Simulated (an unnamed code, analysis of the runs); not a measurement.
# From contact to tunnelling in a linear Sn chain, part 3 of 4

Aim: how does the conductance of a linear Sn chain fall as one bond is opened?

unnamed code; DFT PBEsol, plane waves, PAW; relaxation of a chain's period (the session's first sound run).

So far, conductance of the junction (G₀): step 4 (the open system, stretch of the bond -0.2 Å) 2.94; step 5 (stretch of the bond 0.3 Å) 2.83. Also conductance of the lead as this run defines it (G₀): step 3 (the wire at its relaxed period) 3.00.

**6. Conductance and thermopower from T(E)**

This step: Landauer integrals over the computed T(E), interpolated linearly between its energies (analysis of the runs above).

Conductance and thermopower are moments of T(E) over the thermal window; sliding the window along E stands for a gate that leaves T(E) rigid.

This step gave:

```
conductance at 300 K, interpolated from T(E) : 2.834 G₀
thermopower at 300 K                         : -0.1515 μV/K
Lorenz number over L0                        : 0.9978
```

T(E) held rigid; rough near sharp steps of T(E). Conductance at 300 K against shift of the leads' level:

| shift of the leads' level (eV) | conductance at 300 K (G₀) |
| --- | --- |
| -1.65 | 0.945 |
| -1.55 | 0.946 |
| -1.45 | 0.947 |
| -1.40 | 0.947 |
| -1.30 | 0.948 |
| -1.20 | 0.949 |
| -1.10 | 0.949 |
| -1.05 | 0.950 |
| -0.95 | 0.973 |
| -0.85 | 1.40 |
| -0.75 | 2.07 |
| -0.65 | 2.38 |
| -0.60 | 2.48 |
| -0.50 | 2.60 |
| -0.40 | 2.69 |
| -0.30 | 2.75 |
| -0.20 | 2.79 |
| -0.15 | 2.81 |
| -0.05 | 2.83 |
| 0.05 | 2.84 |
| 0.15 | 2.83 |
| 0.20 | 2.82 |
| 0.30 | 2.81 |
| 0.40 | 2.79 |
| 0.50 | 2.77 |
| 0.60 | 2.75 |
| 0.65 | 2.74 |
| 0.75 | 2.73 |
| 0.85 | 2.72 |
| 0.95 | 2.72 |
| 1.05 | 2.72 |
| 1.10 | 2.72 |
| 1.20 | 2.72 |
| 1.30 | 2.72 |
| 1.40 | 2.72 |
| 1.45 | 2.73 |
| 1.55 | 2.73 |
| 1.65 | 2.73 |

T(E) held rigid; rough near sharp steps of T(E). Thermopower at 300 K against shift of the leads' level:

shift of the leads' level (eV), thermopower at 300 K (μV/K) and a bar from the least value:
```
    -1.65        0.0 ##############################
    -1.55        0.0 ##############################
    -1.45       -0.1 ##############################
    -1.40       -0.1 ##############################
    -1.30       -0.1 ##############################
    -1.20       -0.1 ##############################
    -1.10       -0.1 #############################
    -1.05       -0.4 #############################
    -0.95       -9.1 #######################
    -0.85      -38.2 
    -0.75      -16.3 #################
    -0.65       -6.9 ########################
    -0.60       -4.8 ##########################
    -0.50       -2.8 ###########################
    -0.40       -2.0 ############################
    -0.30       -1.4 ############################
    -0.20       -1.0 #############################
    -0.15       -0.7 #############################
    -0.05       -0.3 #############################
     0.05        0.0 ##############################
     0.15        0.3 ##############################
     0.20        0.4 ##############################
     0.30        0.5 ##############################
     0.40        0.5 ##############################
     0.50        0.5 ##############################
     0.60        0.4 ##############################
     0.65        0.4 ##############################
     0.75        0.3 ##############################
     0.85        0.2 ##############################
     0.95        0.1 ##############################
     1.05        0.0 ##############################
     1.10        0.0 ##############################
     1.20       -0.1 ##############################
     1.30       -0.1 ##############################
     1.40       -0.1 ##############################
     1.45       -0.1 ##############################
     1.55       -0.1 ##############################
     1.65       -0.1 ##############################
```

The two levels move by half the bias each and T(E) is held rigid. Current from the zero-bias T(E) against bias:

```
bias (V)  current from the zero-bias T(E) (μA)
   0.000                                     0
   0.100                                  22.0
   0.200                                  43.9
   0.300                                  65.8
   0.400                                  87.6
   0.500                                   109
   0.600                                   131
   0.700                                   152
   0.800                                   174
   0.900                                   195
   1.000                                   216
   1.100                                   236
   1.200                                   257
   1.300                                   277
   1.400                                   296
   1.500                                   315
   1.600                                   333
   1.700                                   350
   1.800                                   365
   1.900                                   380
   2.000                                   394
```

By hand, Mott's formula: S = −(π²k²T/3e) d ln T/dE, and π²k²T/3e = 7.33 μV/K × eV at 300 K. The computed T is 2.83 at -0.075 eV and 2.84 at +0.065 eV, so d ln T/dE ≈ 0.0221 per eV and S ≈ -0.162 μV/K, against -0.152 from the integrals.

The thermopower is -0.152 μV/K. The Lorenz ratio is 1.00, where the Wiedemann-Franz law gives 1. Moving the level by up to 0.1 eV either way gives -0.52 to 0.14 μV/K.

**7. The open system, stretch of the bond 0.7 Å**

This step: DFT PBEsol, plane waves, PAW; transmission of a junction in a chain (unnamed code).

The bond is now opened by 0.7 Å, the other bonds kept.

The cell differs from the one that the last finished run ended in (c 32.646 → 33.046 Å).

input.yaml reads:

```yaml
crystal:
  lattice:
    - [7.5, 0.0, 0.0]
    - [0.0, 7.5, 0.0]
    - [0.0, 0.0, 33.0459303262]
  atoms:
    - { symbol: Sn, position: [0.5, 0.5, 0.0] }
    - { symbol: Sn, position: [0.5, 0.5, 0.081568113] }
    - { symbol: Sn, position: [0.5, 0.5, 0.163136227] }
    - { symbol: Sn, position: [0.5, 0.5, 0.24470434] }
    - { symbol: Sn, position: [0.5, 0.5, 0.326272454] }
    - { symbol: Sn, position: [0.5, 0.5, 0.407840567] }
    - { symbol: Sn, position: [0.5, 0.5, 0.510591319] }
    - { symbol: Sn, position: [0.5, 0.5, 0.592159433] }
    - { symbol: Sn, position: [0.5, 0.5, 0.673727546] }
    - { symbol: Sn, position: [0.5, 0.5, 0.75529566] }
    - { symbol: Sn, position: [0.5, 0.5, 0.836863773] }
    - { symbol: Sn, position: [0.5, 0.5, 0.918431887] }
kpoints:
  mp_grid: { grid: [1, 1, 4] }
scf:
  occupations: { method: fermi_dirac, width: 0.05 }
hamiltonian:
  xc: pbesol
output:
  transmission:
    e_range: [-2, 2]
    de: 0.035
    kmesh: [1, 1]
    reduced_basis: true
    leads: [[11, 0]]
  dos: { projected: true, e_range: [-4, 3] }
  write_potential: true
  write_density: true
  volumetric_format: npy
```

Launch:

```bash
$ dft run input.yaml --threads 4 --pin off --max-ram 8192MiB --backend cpu --events-out ev --progress --plain --runs-dir out
```

Numbers of over 12 decimals in the logs are rounded to 6 here.

Log:

```text
[...]
Crystal: 12 atoms, lattice volume = 1858.834 Å³
Basis set: ecut = 420 eV, 36359 PW (Γ)
Bands: 101, of which v1, the nominal top of the filled ones, is band 84 counted from 1 (83 counted from 0)
Symmetry: 16 space group operations
[...]
k-points: 3 of 4
[...]
basis      : 497 plane waves across, 42 finite elements along
  points     : 1, standing for a mesh of 1 x 1
[...]
filled         : 10.7 meV under the level at which it is neutral
    channels       : 3.000000e0 a spin
[...]
junction   : crystal 0 to crystal 0, -0.65 to 29.70 Å
    transmission   : 2.149443e0 a spin
[...]
conductance    : 2.9549e14 S/m² at 300 K (2.9546e14 on every other energy)
[...]
resistance     : 9.6433e-4 Ω µm² beyond half of each lead's own
[key lines of the parts left out:]
SCF converged after 9 iterations
Free energy (F): -71378.168399 eV
Fermi energy:    -1.811824 eV
```

The job ended after 60 s (4 threads of Arm Neoverse V1, shared host; peak memory 3 GiB).

The conductance is 2.15 G₀, with 3 channels a spin open in the lead. The conductance is 0.76 times that of the last run that gave one. The lead's Hamiltonian steps by 11.7 meV, which the program lets pass, though it counts in the error estimate.

**8. The open system, stretch of the bond 1.2 Å**

The bond is now opened by 1.2 Å, the other bonds kept.

The cell differs from the one that the last finished run ended in (c 33.046 → 33.546 Å).

input.yaml, the sections that differ from step 7:

```yaml
crystal:
  lattice:
    - [7.5, 0.0, 0.0]
    - [0.0, 7.5, 0.0]
    - [0.0, 0.0, 33.5459303262]
  atoms:
    - { symbol: Sn, position: [0.5, 0.5, 0.0] }
    - { symbol: Sn, position: [0.5, 0.5, 0.080352346] }
    - { symbol: Sn, position: [0.5, 0.5, 0.160704692] }
    - { symbol: Sn, position: [0.5, 0.5, 0.241057037] }
    - { symbol: Sn, position: [0.5, 0.5, 0.321409383] }
    - { symbol: Sn, position: [0.5, 0.5, 0.401761729] }
    - { symbol: Sn, position: [0.5, 0.5, 0.517885925] }
    - { symbol: Sn, position: [0.5, 0.5, 0.598238271] }
    - { symbol: Sn, position: [0.5, 0.5, 0.678590617] }
    - { symbol: Sn, position: [0.5, 0.5, 0.758942963] }
    - { symbol: Sn, position: [0.5, 0.5, 0.839295308] }
    - { symbol: Sn, position: [0.5, 0.5, 0.919647654] }
# kpoints, scf, hamiltonian, output: as in step 7
```

Log:

```text
[...]
Crystal: 12 atoms, lattice volume = 1886.959 Å³
Basis set: ecut = 420 eV, 36929 PW (Γ)
Bands: 101, of which v1, the nominal top of the filled ones, is band 84 counted from 1 (83 counted from 0)
Symmetry: 16 space group operations
[...]
k-points: 3 of 4
[...]
basis      : 497 plane waves across, 42 finite elements along
  points     : 1, standing for a mesh of 1 x 1
[...]
filled         : 25.5 meV under the level at which it is neutral
    channels       : 3.000000e0 a spin
[...]
junction   : crystal 0 to crystal 0, -0.65 to 30.20 Å
    transmission   : 1.098475e0 a spin
[...]
conductance    : 1.5075e14 S/m² at 300 K (1.5073e14 on every other energy)
[...]
resistance     : 4.2135e-3 Ω µm² beyond half of each lead's own
[key lines of the parts left out:]
SCF converged after 10 iterations
Free energy (F): -71377.918604 eV
Fermi energy:    -1.840034 eV
```

Elapsed: 39 s, on 4 threads; peak memory 3 GiB.

The conductance is 1.09 G₀, with 3 channels a spin open in the lead. The conductance is 0.51 times that of the last run that gave one. The lead's Hamiltonian steps by 13.1 meV, which the program lets pass, though it counts in the error estimate.

**9. The open system, stretch of the bond 1.8 Å**

The bond is now opened by 1.8 Å, the other bonds kept.

The cell differs from the one that the last finished run ended in (c 33.546 → 34.146 Å).

input.yaml reads:

```yaml
crystal:
  lattice:
    - [7.5, 0.0, 0.0]
    - [0.0, 7.5, 0.0]
    - [0.0, 0.0, 34.1459303262]
  atoms:
    - { symbol: Sn, position: [0.5, 0.5, 0.0] }
    - { symbol: Sn, position: [0.5, 0.5, 0.078940423] }
    - { symbol: Sn, position: [0.5, 0.5, 0.157880847] }
    - { symbol: Sn, position: [0.5, 0.5, 0.23682127] }
    - { symbol: Sn, position: [0.5, 0.5, 0.315761693] }
    - { symbol: Sn, position: [0.5, 0.5, 0.394702116] }
    - { symbol: Sn, position: [0.5, 0.5, 0.52635746] }
    - { symbol: Sn, position: [0.5, 0.5, 0.605297884] }
    - { symbol: Sn, position: [0.5, 0.5, 0.684238307] }
    - { symbol: Sn, position: [0.5, 0.5, 0.76317873] }
    - { symbol: Sn, position: [0.5, 0.5, 0.842119153] }
    - { symbol: Sn, position: [0.5, 0.5, 0.921059577] }
kpoints:
  mp_grid: { grid: [1, 1, 4] }
scf:
  occupations: { method: fermi_dirac, width: 0.05 }
hamiltonian:
  xc: pbesol
output:
  transmission:
    e_range: [-2, 2]
    de: 0.035
    kmesh: [1, 1]
    reduced_basis: true
    leads: [[11, 0]]
  dos: { projected: true, e_range: [-4, 3] }
  write_potential: true
  write_density: true
  volumetric_format: npy
  elf: true
```

Log:

```text
[...]
Crystal: 12 atoms, lattice volume = 1920.709 Å³
Basis set: ecut = 420 eV, 37563 PW (Γ)
Bands: 101, of which v1, the nominal top of the filled ones, is band 84 counted from 1 (83 counted from 0)
Symmetry: 16 space group operations
[...]
k-points: 3 of 4
[...]
points     : 1, standing for a mesh of 1 x 1
[...]
filled         : 33.3 meV under the level at which it is neutral
    channels       : 3.000000e0 a spin
[...]
junction   : crystal 0 to crystal 0, -0.65 to 30.80 Å
    transmission   : 3.628054e-1 a spin
[...]
conductance    : 4.9813e13 S/m² at 300 K (4.9808e13 on every other energy)
[...]
resistance     : 1.7655e-2 Ω µm² beyond half of each lead's own
[key lines of the parts left out:]
SCF converged after 11 iterations
Free energy (F): -71377.783670 eV
Fermi energy:    -1.874247 eV
```

It took 40 s on 4 threads; peak memory 3.1 GiB.

The conductance is 0.362 G₀, with 3 channels a spin open in the lead. The conductance is 0.33 times that of the last run that gave one. The lead's Hamiltonian steps by 12.3 meV, which the program lets pass, though it counts in the error estimate.

**10. Conductance and thermopower from T(E)**

This step: Landauer integrals over the computed T(E), interpolated linearly between its energies (analysis of the runs above).

Numbers from this step:

```
conductance at 300 K, interpolated from T(E) : 0.3615 G₀
thermopower at 300 K                         : -2.380 μV/K
Lorenz number over L0                        : 0.9848
```

T(E) held rigid; rough near sharp steps of T(E). Conductance at 300 K against shift of the leads' level:

```
shift of the leads' level (eV)  conductance at 300 K (G₀)
                          -1.6                      0.107
                          -1.4                      0.116
                          -1.2                      0.125
                          -1.0                      0.136
                          -0.8                      0.154
                          -0.6                      0.188
                          -0.4                      0.236
                          -0.2                      0.308
                           0.0                      0.361
                           0.2                      0.362
                           0.4                      0.349
                           0.6                      0.346
                           0.8                      0.354
                           1.0                      0.367
                           1.2                      0.386
                           1.4                      0.409
                           1.6                      0.436
```

T(E) held rigid; rough near sharp steps of T(E). The thermopower at 300 K by shift of the leads' level:

shift of the leads' level (eV), thermopower at 300 K (μV/K) and a bar from the least value:
```
    -1.65       -2.6 ####################
    -1.55       -2.7 ###################
    -1.45       -2.8 ###################
    -1.40       -2.8 ###################
    -1.30       -2.9 ###################
    -1.20       -3.0 ##################
    -1.10       -3.1 ##################
    -1.05       -3.1 ##################
    -0.95       -3.4 ##################
    -0.85       -5.6 ############
    -0.75       -7.2 #######
    -0.65       -7.3 #######
    -0.60       -7.4 #######
    -0.50       -8.3 #####
    -0.40       -9.5 #
    -0.30      -10.1 
    -0.20       -8.8 ###
    -0.15       -7.5 #######
    -0.05       -4.1 ################
     0.05       -0.9 ########################
     0.15        0.9 #############################
     0.20        1.3 ##############################
     0.30        1.4 ##############################
     0.40        0.9 #############################
     0.50        0.3 ###########################
     0.60       -0.3 ##########################
     0.65       -0.5 #########################
     0.75       -1.0 ########################
     0.85       -1.3 #######################
     0.95       -1.5 ######################
     1.05       -1.7 ######################
     1.10       -1.8 ######################
     1.20       -2.0 #####################
     1.30       -2.1 #####################
     1.40       -2.2 #####################
     1.45       -2.3 ####################
     1.55       -2.4 ####################
     1.65       -2.5 ####################
```

The two levels move by half the bias each and T(E) is held rigid. Table of current from the zero-bias T(E) by bias:

```csv
bias (V),current from the zero-bias T(E) (μA)
0.000,0
0.100,2.80
0.200,5.56
0.300,8.27
0.400,10.9
0.500,13.5
0.600,15.9
0.700,18.3
0.800,20.6
0.900,22.8
1.000,25.0
1.100,27.1
1.200,29.2
1.300,31.3
1.400,33.3
1.500,35.3
1.600,37.3
1.700,39.2
1.800,41.2
1.900,43.1
2.000,45.1
```

The thermopower is -2.38 μV/K. The Lorenz ratio is 0.98, where the Wiedemann-Franz law gives 1. Moving the level by up to 0.1 eV either way gives -5.8 to 0.16 μV/K.

**11. Transmission between the leads, stretch of the bond 2.5 Å**

This step: DFT PBEsol, plane waves, PAW; transmission of a junction in a chain (unnamed code).

The bond is now opened by 2.5 Å, the other bonds kept.

The cell differs from the one that the last finished run ended in (c 34.146 → 34.846 Å).

input.yaml reads:

```yaml
crystal:
  lattice:
    - [7.5, 0.0, 0.0]
    - [0.0, 7.5, 0.0]
    - [0.0, 0.0, 34.8459303262]
  atoms:
    - { symbol: Sn, position: [0.5, 0.5, 0.0] }
    - { symbol: Sn, position: [0.5, 0.5, 0.077354634] }
    - { symbol: Sn, position: [0.5, 0.5, 0.154709268] }
    - { symbol: Sn, position: [0.5, 0.5, 0.232063903] }
    - { symbol: Sn, position: [0.5, 0.5, 0.309418537] }
    - { symbol: Sn, position: [0.5, 0.5, 0.386773171] }
    - { symbol: Sn, position: [0.5, 0.5, 0.535872195] }
    - { symbol: Sn, position: [0.5, 0.5, 0.613226829] }
    - { symbol: Sn, position: [0.5, 0.5, 0.690581463] }
    - { symbol: Sn, position: [0.5, 0.5, 0.767936097] }
    - { symbol: Sn, position: [0.5, 0.5, 0.845290732] }
    - { symbol: Sn, position: [0.5, 0.5, 0.922645366] }
kpoints:
  mp_grid: { grid: [1, 1, 4] }
scf:
  occupations: { method: fermi_dirac, width: 0.05 }
hamiltonian:
  xc: pbesol
output:
  transmission:
    e_range: [-2, 2]
    de: 0.035
    kmesh: [1, 1]
    reduced_basis: true
    leads: [[11, 0]]
  dos: { projected: true, e_range: [-4, 3] }
  write_potential: true
  write_density: true
  volumetric_format: npy
```

Log:

```text
[...]
Crystal: 12 atoms, lattice volume = 1960.084 Å³
Basis set: ecut = 420 eV, 38405 PW (Γ)
Bands: 101, of which v1, the nominal top of the filled ones, is band 84 counted from 1 (83 counted from 0)
Symmetry: 16 space group operations
[...]
k-points: 3 of 4
[...]
points     : 1, standing for a mesh of 1 x 1
[...]
filled         : 34.9 meV under the level at which it is neutral
    channels       : 3.000000e0 a spin
[...]
junction   : crystal 0 to crystal 0, -0.65 to 31.50 Å
    transmission   : 8.310208e-2 a spin
[...]
conductance    : 1.1435e13 S/m² at 300 K (1.1436e13 on every other energy)
[...]
resistance     : 8.5029e-2 Ω µm² beyond half of each lead's own
[key lines of the parts left out:]
SCF converged after 11 iterations
Free energy (F): -71377.727194 eV
Fermi energy:    -1.914424 eV
```

The job ended after 41 s (4 threads; peak memory 3.1 GiB).

Transmission, one spin against energy, zero at the Fermi level:

```csv
energy (eV),"transmission, one spin"
-2.000,0.0168
-1.895,0.0178
-1.790,0.0188
-1.685,0.0199
-1.615,0.0207
-1.510,0.0219
-1.405,0.0233
-1.300,0.0248
-1.195,0.0264
-1.090,0.0282
-0.985,0.0301
-0.915,0.0315
-0.810,0.0343
-0.705,0.0382
-0.600,0.0424
-0.495,0.0474
-0.390,0.0537
-0.285,0.0618
-0.215,0.0680
-0.110,0.0768
-0.005,0.0831
0.100,0.0864
0.205,0.0879
0.310,0.0892
0.415,0.0910
0.485,0.0926
0.590,0.0957
0.695,0.0994
0.800,0.104
0.905,0.109
1.010,0.114
1.115,0.120
1.185,0.125
1.290,0.132
1.395,0.139
1.500,0.148
1.605,0.157
1.710,0.168
1.815,0.179
1.885,0.187
```

The conductance is 0.0830 G₀, with 3 channels a spin open in the lead. The conductance is 0.23 times that of the last run that gave one. The lead's Hamiltonian steps by 12.6 meV, which the program lets pass, though it counts in the error estimate.

[end of part 3 of 4]

[Logs are printed without paths, hosts, clocks, repeated set-up lines and the standing remarks that a program may print on its own settings, such as how far it seeks lower states.]

[Hosts, paths, dates, database ids (printed as entryN), source tags and the programs' standing remarks are cut or masked in the printed files.]
